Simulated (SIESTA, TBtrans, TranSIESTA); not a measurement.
# Transport through 2 layers of 1T-PtS2 between Y(111) leads, the lead typed as fcc, part 2 of 4

A study of how the conductance of 2 layers of 1T-PtS2 between Y(111) leads, the lead typed as fcc changes with the level of theory. The current runs along the third cell vector; the first and last atoms are layers of the leads.

SIESTA 5.4.2, TranSIESTA 5.4.2 and TBtrans 5.4.2; PBE, numerical atomic orbitals (DZP), PseudoDojo norm-conserving files converted to PSML; other levels are named step by step (the session's first sound run).

So far. Step 2 (Bulk run of the lead): SIESTA lists orbital radii in bohr. The longest on the lead's atoms, 8.24 bohr, is 4.36 Å, so two such orbitals overlap up to 8.73 Å; the nearest atoms of layers two apart are 11.87 Å apart. The projectors of the pseudopotentials let the Hamiltonian reach a little farther than the overlap. Step 3 (The junction at zero bias, case PBE, DZP): The open region is not held to a fixed charge; it ends 3.5e-4 electron over neutrality, which is small.

**4. T(E) at 0 V, case PBE, DZP**

This step: PBE, numerical atomic orbitals (DZP), PseudoDojo norm-conserving files converted to PSML; open system by non-equilibrium Green functions (TBtrans 5.4.2).

With the Hamiltonian fixed, the transmission follows on an energy grid along the real axis; no further self-consistency is needed.

TBT.fdf

```
TS.Voltage 0 eV
%block TBT.k
  14 0 0 0.0
  0 14 0 0.0
  0 0 1 0.0
%endblock TBT.k
%block TBT.Contour.line
  from -1.02 eV to 1.02 eV
  delta 0.04 eV
  method mid-rule
%endblock TBT.Contour.line
TBT.T.Bulk true
TBT.DOS.Gf true
TBT.T.Eig 0
TBT.Elecs.Eta 0.0001 eV
%include DEV.fdf
```

Started as:

```bash
OMP_NUM_THREADS=1 mpirun -n 4 tbtrans TBT.fdf > dzp.tbt0.out
```

The program printed:

```text
[set-up: chosen lines alone; mixer, timer, moment and ruler lines and repeats of a warning are left out throughout]
                           *  WELCOME TO TBtrans  *
reinit: Reading from file TBT.fdf
reinit: System Label: DEV
tbt: Number of transport k-points = 100
tbt: Electronic temperature (reference)             =  300.0000 K
tbt: No applied bias
tbt:           >> Electrodes <<
tbt: >> Left
tbt:   Chemical shift                               =    0.000000 eV
tbt:   Electronic temperature                       =  300.000000 K
tbt:   Electrode self-energy imaginary Eta          =  0.1000E-03 eV
tbt: >> Right
tbt:   Chemical shift                               =    0.000000 eV
tbt:   Electronic temperature                       =  300.000000 K
tbt:   Electrode self-energy imaginary Eta          =  0.1000E-03 eV
ts:              >> TBtrans contour <<
 Left principal cell is perfect!
 Right principal cell is perfect!
Region (12): [A]-device
  [ 4 -- 15 ]
  [ 1 -- 3 ]
  [ 4 -- 5 ]
  [ 16 -- 18 ]
  [ 14 -- 15 ]
Region (5): [TRI] device region
tbt: [memory] sum of electrode and sparse: 6.216 MB
tbt: Estimated file size of DEV.TBT.nc: 6.253 MB
[...]
Currents (ensure entire Fermi function window):
Left -> Right, V [V] / I [A]:  0.00000     V /  0.00000     A
Left -> Right, V [V] / P [W]:  0.00000     V /  0.00000     W
```

Run time: 27 s. Hardware: 4 MPI ranks of Intel Xeon Platinum 8488C (Sapphire Rapids), shared host; peak memory 0.21 GiB.

Numbers from this step:

* transmission at the Fermi level: 0.4214
* open channels of the lead: 1.055
* conductance: 0.4071 G₀
* conductance per area: 2.85e14 S/m²

One spin. The transmission by energy, zero at the Fermi level:

energy (eV), transmission and a bar:
```
   -1.000      0.037 ##
   -0.920      0.045 ###
   -0.880      0.050 ###
   -0.800      0.069 ####
   -0.760      0.091 ######
   -0.720      0.047 ###
   -0.640      0.021 #
   -0.600      0.034 ##
   -0.520      0.003 
   -0.440      0.067 ####
   -0.360      0.154 ##########
   -0.320      0.180 ############
   -0.240      0.431 #############################
   -0.200      0.453 ##############################
   -0.160      0.425 ############################
   -0.120      0.392 ##########################
   -0.040      0.409 ###########################
    0.000      0.421 ############################
    0.040      0.423 ############################
    0.120      0.263 #################
    0.160      0.250 ################
    0.240      0.244 ################
    0.320      0.380 #########################
    0.360      0.262 #################
    0.440      0.241 ################
    0.480      0.280 ##################
    0.520      0.268 ##################
    0.600      0.275 ##################
    0.640      0.224 ###############
    0.720      0.140 #########
    0.800      0.098 ######
    0.880      0.068 ####
    0.920      0.060 ####
    1.000      0.035 ##
```

At the mean Fermi level; k in fractions of b1, b2. Transmission by k, the first 40 of 100 rows:

| k1 | k2 | weight | t |
| --- | --- | --- | --- |
| -0.4286 | -1.43e-17 | 0.0102 | 0.08558 |
| -0.3571 | 3.73e-18 | 0.0102 | 0.997 |
| -0.2857 | -4.08e-18 | 0.0102 | 0.1672 |
| -0.2143 | -7.16e-18 | 0.0102 | 0.01003 |
| -0.1429 | -2.04e-18 | 0.0102 | 4.62e-13 |
| -0.07143 | -1.02e-18 | 0.0102 | 8.43e-16 |
| 0 | 0 | 0.005102 | 8.15e-16 |
| 0.5 | 1.60e-17 | 0.005102 | 0.0242 |
| -0.4286 | 0.07143 | 0.0102 | 0.05606 |
| -0.3571 | 0.07143 | 0.0102 | 0.6177 |
| -0.2857 | 0.07143 | 0.0102 | 0.5622 |
| -0.2143 | 0.07143 | 0.0102 | 0.09336 |
| -0.1429 | 0.07143 | 0.0102 | 0.004536 |
| -0.07143 | 0.07143 | 0.0102 | 5.33e-14 |
| 0 | 0.07143 | 0.0102 | 8.43e-16 |
| 0.07143 | 0.07143 | 0.0102 | 8.43e-16 |
| 0.1429 | 0.07143 | 0.0102 | 5.34e-14 |
| 0.2143 | 0.07143 | 0.0102 | 0.004536 |
| 0.2857 | 0.07143 | 0.0102 | 0.09338 |
| 0.3571 | 0.07143 | 0.0102 | 0.5622 |
| 0.4286 | 0.07143 | 0.0102 | 0.6177 |
| 0.5 | 0.07143 | 0.0102 | 0.05606 |
| -0.4286 | 0.1429 | 0.0102 | 0.1944 |
| -0.3571 | 0.1429 | 0.0102 | 0.9912 |
| -0.2857 | 0.1429 | 0.0102 | 0.4943 |
| -0.2143 | 0.1429 | 0.0102 | 0.6975 |
| -0.1429 | 0.1429 | 0.0102 | 0.1457 |
| -0.07143 | 0.1429 | 0.0102 | 0.004537 |
| 0 | 0.1429 | 0.0102 | 4.62e-13 |
| 0.07143 | 0.1429 | 0.0102 | 5.34e-14 |
| 0.1429 | 0.1429 | 0.0102 | 4.62e-13 |
| 0.2143 | 0.1429 | 0.0102 | 0.004532 |
| 0.2857 | 0.1429 | 0.0102 | 0.1456 |
| 0.3571 | 0.1429 | 0.0102 | 0.6976 |
| 0.4286 | 0.1429 | 0.0102 | 0.4942 |
| 0.5 | 0.1429 | 0.0102 | 0.9912 |
| -0.4286 | 0.2143 | 0.0102 | 1.111 |
| -0.3571 | 0.2143 | 0.0102 | 1.111 |
| -0.2857 | 0.2143 | 0.0102 | 0.8506 |
| -0.2143 | 0.2143 | 0.0102 | 0.4334 |

Mulliken DOS an atom, one spin over height of the atomic layer and energy from the Fermi level.

Ten even steps from '_' (0.01 states/eV) to '@' (2.58 states/eV), each cell a mean:
```
----::____________::----
--::::____________::::--
--::::____________::::--
--::::____....____::::--
--::--..::::::::..--::--
::::::..::::::::..::::::
--::::__........__::::--
++##@@==@@####@@==@@##++
--::::__........__::::--
::::::__..____..__::::::
----::__..____..__::----
::::::____________::::::
::::--__..____..__--::::
------............------
::----__..____..__----::
::--::____________::--::
::::..____________..::::
::::..____________..::::
::::..____________..::::
::::..____________..::::
......____________......
......____________......
```
Columns: height of the atomic layer (Å) from 10.2 to 34.0 (not evenly spaced); rows upwards: energy from the Fermi level (eV) from -1 to 1.

One spin. Table of open channels of the lead by energy, zero at the Fermi level:

energy (eV), open channels of the lead and a bar from the least value:
```
   -1.000       0.86 ###############
   -0.960       0.86 ###############
   -0.880       0.69 #########
   -0.840       0.66 ########
   -0.800       0.75 ###########
   -0.720       0.72 ##########
   -0.680       0.75 ###########
   -0.640       0.75 ###########
   -0.560       0.47 ##
   -0.520       0.41 
   -0.440       0.75 ###########
   -0.400       0.66 ########
   -0.360       0.72 ##########
   -0.280       1.02 ####################
   -0.240       1.09 ######################
   -0.200       1.02 ####################
   -0.120       0.99 ###################
   -0.080       0.99 ###################
   -0.040       0.99 ###################
    0.000       1.05 #####################
    0.040       1.12 #######################
    0.080       1.05 #####################
    0.120       0.93 #################
    0.200       0.93 #################
    0.240       0.99 ###################
    0.280       0.99 ###################
    0.360       0.93 #################
    0.400       1.09 ######################
    0.440       1.27 ############################
    0.520       1.13 ########################
    0.560       1.10 #######################
    0.640       1.18 ##########################
    0.680       1.23 ###########################
    0.720       1.32 ##############################
    0.800       1.23 ###########################
    0.840       1.29 #############################
    0.880       1.26 ############################
    0.960       1.32 ##############################
    1.000       1.23 ###########################
```

One spin; device region. Table of density of states, device by energy, zero at the Fermi level; read off at these points:

| energy (eV) | density of states, device (states/eV) |
| --- | --- |
| -1.000 | 2.96 |
| -0.920 | 2.27 |
| -0.880 | 2.46 |
| -0.800 | 3.13 |
| -0.720 | 3.81 |
| -0.640 | 3.82 |
| -0.600 | 3.58 |
| -0.520 | 2.11 |
| -0.440 | 5.30 |
| -0.360 | 4.08 |
| -0.320 | 5.77 |
| -0.280 | 11.6 |
| -0.240 | 6.93 |
| -0.160 | 5.41 |
| -0.120 | 5.10 |
| -0.040 | 4.93 |
| 0.000 | 5.58 |
| 0.040 | 6.37 |
| 0.120 | 6.07 |
| 0.160 | 5.49 |
| 0.240 | 6.88 |
| 0.320 | 45.2 |
| 0.360 | 7.16 |
| 0.440 | 6.48 |
| 0.520 | 5.90 |
| 0.560 | 11.5 |
| 0.600 | 7.28 |
| 0.640 | 6.35 |
| 0.720 | 5.54 |
| 0.800 | 4.86 |
| 0.880 | 5.08 |
| 0.920 | 5.57 |
| 1.000 | 4.67 |

The conductance is 0.407 G0. By hand: With G0 = 2e²/h = 77.48 µS, G = 0.407 × 77.48 µS = 31.5 µS, a resistance of 31.7 kΩ a cell. Per area that is a resistance of 0.00351 Ω µm², or 2.15 fΩ m² once the contact resistance of the lead's 1.046 channels (thermal mean) is taken off.

**5. Self-consistent junction, 0 V, case basis TZP**

This step: PBE, numerical atomic orbitals (TZP), PseudoDojo norm-conserving files converted to PSML; open system by non-equilibrium Green functions (TranSIESTA 5.4.2).

Changed here: basis TZP. A smaller basis is cheaper as a rule and a larger one more complete; the conductance shows what that is worth. The electrode was run again at this level first.

DEV.fdf

```
SystemLabel DEV
NumberOfAtoms 18
NumberOfSpecies 3
%block ChemicalSpeciesLabel
  1 39 Y
  2 16 S
  3 78 Pt
%endblock ChemicalSpeciesLabel
LatticeConstant 1.0 Ang
%block LatticeVectors
  3.577960 0.000000 0.000000
  1.788980 3.098605 0.000000
  0.000000 0.000000 44.255316
%endblock LatticeVectors
AtomicCoordinatesFormat Ang
%block AtomicCoordinatesAndAtomicSpecies
  0.000000 0.000000 1.460696 1
  1.788980 1.032868 4.382089 1
  3.577960 2.065736 7.303481 1
  0.000000 0.000000 10.224873 1
  1.788980 1.032868 13.146266 1
  3.577960 2.065736 16.067658 1
  0.000000 0.000000 18.367658 2
  1.788980 1.032868 19.597658 3
  3.577960 2.065736 20.827658 2
  0.000000 0.000000 23.427658 2
  1.788980 1.032868 24.657658 3
  3.577960 2.065736 25.887658 2
  0.000000 0.000000 28.187658 1
  1.788980 1.032868 31.109050 1
  3.577960 2.065736 34.030443 1
  0.000000 0.000000 36.951835 1
  1.788980 1.032868 39.873227 1
  3.577960 2.065736 42.794620 1
%endblock AtomicCoordinatesAndAtomicSpecies
XC.Functional GGA
XC.Authors PBE
PAO.BasisSize TZP
PAO.EnergyShift 0.01 Ry
PAO.SplitNorm 0.15
Mesh.Cutoff 300 Ry
ElectronicTemperature 300 K
Spin non-polarized
MaxSCFIterations 200
SCF.MustConverge true
SCF.DM.Tolerance 0.002
SCF.H.Tolerance 0.03 eV
TS.SCF.DM.Tolerance 0.0001
TS.SCF.H.Tolerance 2.205e-04 Ry
SCF.Mixer.Method Pulay
SCF.Mixer.Weight 0.05
SCF.Mixer.History 10
WriteMullikenPop 1
%block kgrid.MonkhorstPack
  8 0 0 0.0
  0 8 0 0.0
  0 0 2 0.0
%endblock kgrid.MonkhorstPack
%block TS.Elecs
  Left
  Right
%endblock TS.Elecs
%block TS.Elec.Left
  HS ELEC.TSHS
  DM-init bulk
  chemical-potential Left
  semi-inf-direction -A3
  electrode-position 1
  bulk true
  Eta 0.0001 eV
  Out-of-core true
  tbt.Out-of-core false
%endblock TS.Elec.Left
%block TS.Elec.Right
  HS ELEC.TSHS
  DM-init bulk
  chemical-potential Right
  semi-inf-direction +A3
  electrode-position end -1
  bulk true
  Eta 0.0001 eV
  Out-of-core true
  tbt.Out-of-core false
%endblock TS.Elec.Right
%block TS.ChemPots
  Left
  Right
%endblock TS.ChemPots
%block TS.ChemPot.Left
  mu V/2
  contour.eq
    begin
      C-Left
      T-Left
    end
%endblock TS.ChemPot.Left
%block TS.Contour.C-Left
  part circle
  from -120.0 eV + V/2 to -10 kT + V/2
  points 40
  method g-legendre
%endblock TS.Contour.C-Left
%block TS.Contour.T-Left
  part tail
  from prev to inf
  points 10
  method g-fermi
%endblock TS.Contour.T-Left
%block TS.ChemPot.Right
  mu -V/2
  contour.eq
    begin
      C-Right
      T-Right
    end
%endblock TS.ChemPot.Right
%block TS.Contour.C-Right
  part circle
  from -120.0 eV - V/2 to -10 kT - V/2
  points 40
  method g-legendre
%endblock TS.Contour.C-Right
%block TS.Contour.T-Right
  part tail
  from prev to inf
  points 10
  method g-fermi
%endblock TS.Contour.T-Right
TS.Elecs.Neglect.Principal true
TS.Contours.Eq.Pole 2.5 eV
%block TS.Contours.nEq
  neq
%endblock TS.Contours.nEq
%block TS.Contour.nEq.neq
  part line
  from -|V|/2 - 5 kT to |V|/2 + 5 kT
  delta 0.02 eV
  method mid-rule
%endblock TS.Contour.nEq.neq
Diag.ParallelOverK true
SaveElectrostaticPotential true
DM.UseSaveDM true
SolutionMethod transiesta
TS.Voltage 0 eV
TS.SCF.dQ.Converge false
TS.Contours.nEq.Eta 0.005 eV
```

Started as:

```bash
OMP_NUM_THREADS=1 mpirun -n 4 siesta DEV.fdf > tzp.scf0.out
```

The program printed:

```text
[...]
initatomlists: Number of atoms, orbitals, and projectors:     18   418   352
siesta: k-grid: Number of k-points = 77
ts: Voltage                                         =    0.0000 Volts
Attempting to read DM, EDM from TSDE file... Failed...
Attempting to read DM from file... Failed...
InitMesh: MESH = 36 x 36 x 480 = 622080
[...]
iscf     Eharris(eV)        E_KS(eV)     FreeEng(eV)     dDmax    Ef(eV) dHmax(eV)
[...]
ts-scf:   47   -24183.147965   -24183.147765   -24183.147765  0.000377 -4.942037  0.003206
[...]
ts-scf:   49   -24183.148953   -24183.149361   -24183.149361  0.000031 -4.942037  0.003034
ts-q:   125.122    32.122     0.878    32.122     0.878  0.658E-03
ts-scf:   50   -24183.149414   -24183.149379   -24183.149379  0.000072 -4.942037  0.002368
[...]
SCF Convergence by DM+H criterion
max |DM_out - DM_in|         :     0.0000723263
max |H_out - H_in|      (eV) :     0.0023684639
     Q(TS) - Q(dev)          :     0.0006581819
SCF cycle converged after 50 iterations
Total charge                  [Q]  :    192.00066
Excess charge                [dQ]  :  6.58182E-04
siesta:         Total =  -21622.880821
siesta:         Fermi =      -4.942037
Job completed
```

The job ended after 11 min (4 MPI ranks; peak memory 1.5 GiB).

The open region is not held to a fixed charge; it ends 6.6e-4 electron over neutrality, which is small. The largest force on an atom between the electrode layers and over 3 Å from them is 1.5 eV/Å, so this geometry lies well off its minimum at this level.

**6. T(E) at 0 V, case basis TZP**

This step: PBE, numerical atomic orbitals (TZP), PseudoDojo norm-conserving files converted to PSML; open system by non-equilibrium Green functions (TBtrans 5.4.2).

TBT.fdf is that of step 4.

Started as:

```bash
OMP_NUM_THREADS=1 mpirun -n 4 tbtrans TBT.fdf > tzp.tbt0.out
```

The program printed:

```text
[set-up: chosen lines alone; mixer, timer, moment and ruler lines and repeats of a warning are left out throughout]
                           *  WELCOME TO TBtrans  *
reinit: Reading from file TBT.fdf
reinit: System Label: DEV
tbt: Number of transport k-points = 100
tbt: Electronic temperature (reference)             =  300.0000 K
tbt: No applied bias
tbt:           >> Electrodes <<
tbt: >> Left
tbt:   Chemical shift                               =    0.000000 eV
tbt:   Electronic temperature                       =  300.000000 K
[...]
tbt:   Electronic temperature                       =  300.000000 K
tbt:   Electrode self-energy imaginary Eta          =  0.1000E-03 eV
ts:              >> TBtrans contour <<
 Left principal cell is perfect!
 Right principal cell is perfect!
Region (12): [A]-device
  [ 4 -- 15 ]
  [ 1 -- 3 ]
  [ 4 -- 5 ]
  [ 16 -- 18 ]
  [ 14 -- 15 ]
Region (5): [TRI] device region
tbt: [memory] sum of electrode and sparse: 10.846 MB
tbt: Estimated file size of DEV.TBT.nc: 8.199 MB
[...]
Currents (ensure entire Fermi function window):
Left -> Right, V [V] / I [A]:  0.00000     V /  0.00000     A
Left -> Right, V [V] / P [W]:  0.00000     V /  0.00000     W
```

Run time: 59 s. Hardware: 4 MPI ranks; peak memory 0.23 GiB.

One spin. Transmission against energy, zero at the Fermi level:

energy (eV), transmission and a bar:
```
   -1.000      0.037 ##
   -0.960      0.042 ###
   -0.880      0.051 ###
   -0.840      0.056 ####
   -0.800      0.072 #####
   -0.720      0.046 ###
   -0.680      0.047 ###
   -0.640      0.023 #
   -0.560      0.016 #
   -0.520      0.003 
   -0.440      0.064 ####
   -0.400      0.113 #######
   -0.360      0.155 ##########
   -0.280      0.269 ##################
   -0.240      0.423 ############################
   -0.200      0.457 ##############################
   -0.120      0.396 ##########################
   -0.080      0.398 ##########################
   -0.040      0.412 ###########################
    0.000      0.424 ############################
    0.040      0.427 ############################
    0.080      0.351 #######################
    0.120      0.263 #################
    0.200      0.283 ###################
    0.240      0.239 ################
    0.280      0.217 ##############
    0.320      0.360 ########################
    0.360      0.249 ################
    0.400      0.241 ################
    0.440      0.239 ################
    0.520      0.272 ##################
    0.560      0.259 #################
    0.600      0.288 ###################
    0.640      0.226 ###############
    0.680      0.185 ############
    0.720      0.135 #########
    0.800      0.097 ######
    0.840      0.071 ####
    0.880      0.067 ####
    0.960      0.047 ###
    1.000      0.035 ##
```

The conductance is 0.410 G0, 0.78 % over that of the case PBE, DZP. Per area that is a resistance of 0.00349 Ω µm², or 2.12 fΩ m² once the contact resistance of the lead's 1.046 channels (thermal mean) is taken off.

**7. The junction at zero bias, case basis DZ**

This step: PBE, numerical atomic orbitals (DZ), PseudoDojo norm-conserving files converted to PSML; open system by non-equilibrium Green functions (TranSIESTA 5.4.2).

Changed here: basis DZ. A smaller basis is cheaper as a rule and a larger one more complete; the conductance shows what that is worth. The electrode was run again at this level first.

DEV.fdf, as its differences from that of step 5:

```diff
@@ -37,3 +37,3 @@
 XC.Authors PBE
-PAO.BasisSize TZP
+PAO.BasisSize DZ
 PAO.EnergyShift 0.01 Ry
```

Started as:

```bash
OMP_NUM_THREADS=1 mpirun -n 4 siesta DEV.fdf > dz.scf0.out
```

The program printed:

```text
[...]
initatomlists: Number of atoms, orbitals, and projectors:     18   256   352
siesta: k-grid: Number of k-points = 77
ts: Voltage                                         =    0.0000 Volts
Attempting to read DM, EDM from TSDE file... Failed...
Attempting to read DM from file... Failed...
InitMesh: MESH = 36 x 36 x 480 = 622080
[...]
iscf     Eharris(eV)        E_KS(eV)     FreeEng(eV)     dDmax    Ef(eV) dHmax(eV)
[...]
ts-scf:   12   -24185.477107   -24185.491921   -24185.491921  0.000332 -4.711907  0.006121
[...]
ts-scf:   14   -24185.474955   -24185.482471   -24185.482471  0.000228 -4.711907  0.001884
ts-q:   125.553    32.529     0.459    32.529     0.459 -0.471E-03
ts-scf:   15   -24185.485620   -24185.484020   -24185.484020  0.000039 -4.711907  0.000736
[...]
SCF Convergence by DM+H criterion
max |DM_out - DM_in|         :     0.0000387718
max |H_out - H_in|      (eV) :     0.0007361636
     Q(TS) - Q(dev)          :    -0.0004709995
SCF cycle converged after 15 iterations
Total charge                  [Q]  :    191.99953
Excess charge                [dQ]  : -4.71000E-04
siesta:         Total =  -21614.031961
siesta:         Fermi =      -4.711907
Job completed
```

Elapsed: 2.6 min, on 4 MPI ranks; peak memory 1 GiB.

The open region is not held to a fixed charge; it ends 4.7e-4 electron under neutrality, which is small. The largest force on an atom between the electrode layers and over 3 Å from them is 2.6 eV/Å, so this geometry lies well off its minimum at this level.

(Continued in part 3 of 4.)

[Logs are printed without paths, hosts, clocks, repeated set-up lines and the standing remarks that a program may print on its own settings, such as how far it seeks lower states.]

[Hosts, paths, dates, database ids (printed as entryN), source tags and the programs' standing remarks are cut or masked in the printed files.]

[The hand estimate by Mott's formula is printed only where it lies within 25 % of the full integral.]
